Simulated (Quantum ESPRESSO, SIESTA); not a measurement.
# diamond Si: electronic free energy of the static lattice less the lowest against volume, fitted and tested on a withheld row

System: diamond Si, 2 Si in the cell, space group Fd-3m.

Method: Kohn-Sham DFT, PBEsol, GBRV 1.5 ultrasoft pseudopotentials, plane waves (Quantum ESPRESSO 7.5). Settings shared by all rows: setting pp gbrv-pbesol-1.5, setting xc PBEsol, setting ecut 45, setting ecutrho 270, setting stress on, setting alpha 0.7, setting mix plain, setting width 0.01, setting sym 1, setting ε 1.00e-8, setting k (7, 7, 7), 7×7×7 k-mesh.

Each row is one run; the cell is scaled evenly and the fractional positions agree within 0.0002.

Results; the value marked ? is withheld (times on 2 MPI ranks of Arm Neoverse V2, shared host):

```
volume (Å³/atom)  electronic free energy of the static lattice less the lowest (meV/atom)   time
          18.822                                                                    24.34  2.1 s
          19.231                                                                    10.36  2.1 s
           19.64                                                                     2.46  2.1 s
          20.049                                                                     0.00  2.1 s
          20.458                                                                     2.44  2.1 s
          20.868                                                                        ?  2.2 s
          21.277                                                                    20.07  2.2 s
          21.686                                                                    34.40  2.4 s
          22.095                                                                    51.91  2.8 s
```

Q: Choose a law, fit it, and give the withheld electronic free energy of the static lattice less the lowest (volume = 20.868 Å³/atom).

**Law.** Energy against volume follows the Birch–Murnaghan form, which is a polynomial in the Eulerian strain: third order, a cubic in t = (V/20.458)^(−2/3) − 1. In symbols, E = c0 + c1 t + c2 t² + c3 t³, with electronic free energy of the static lattice less the lowest in meV/atom.

**Fit.** Least squares on 8 rows gives c0 = 2.4382, c1 = -353.443, c2 = 12793.1 and c3 = 1770.25.

```
volume (Å³/atom)          t  computed     fit  computed − fit
          18.822   0.057138     24.34  24.339           0.001
          19.231   0.042096     10.36  10.362          -0.002
           19.64   0.027577      2.46   2.458           0.002
          20.049   0.013554      0.00   0.002          -0.002
          20.458          0      2.44   2.438           0.002
          21.277  -0.025829     20.07  20.072          -0.002
          21.686  -0.038116     34.40  34.399           0.001
          22.095  -0.050024     51.91  51.910           0.000
```

The slope vanishes at t = 0.01377, so the minimum lies at V = 20.458 × (1 + t)^(−3/2) = 20.04 Å³/atom. There B = V d²E/dV² = (4/9)(1 + t)² (d²E/dt²) / V = 94 GPa.

**Prediction.** At volume = 20.868 Å³/atom, t = -0.013141, so the law predicts 9.288 meV/atom. The computed value is 9.28 meV/atom, 0.008 below the prediction. The row lies between fitted rows, so this is an interpolation. The miss is 5.1 times the rms residual of the fit, 0.002.

[Logs are printed without paths, hosts, clocks, repeated set-up lines and the standing remarks that a program may print on its own settings, such as how far it seeks lower states.]

[Hosts, paths, dates, database ids (printed as entryN), source tags and the programs' standing remarks are cut or masked in the printed files.]
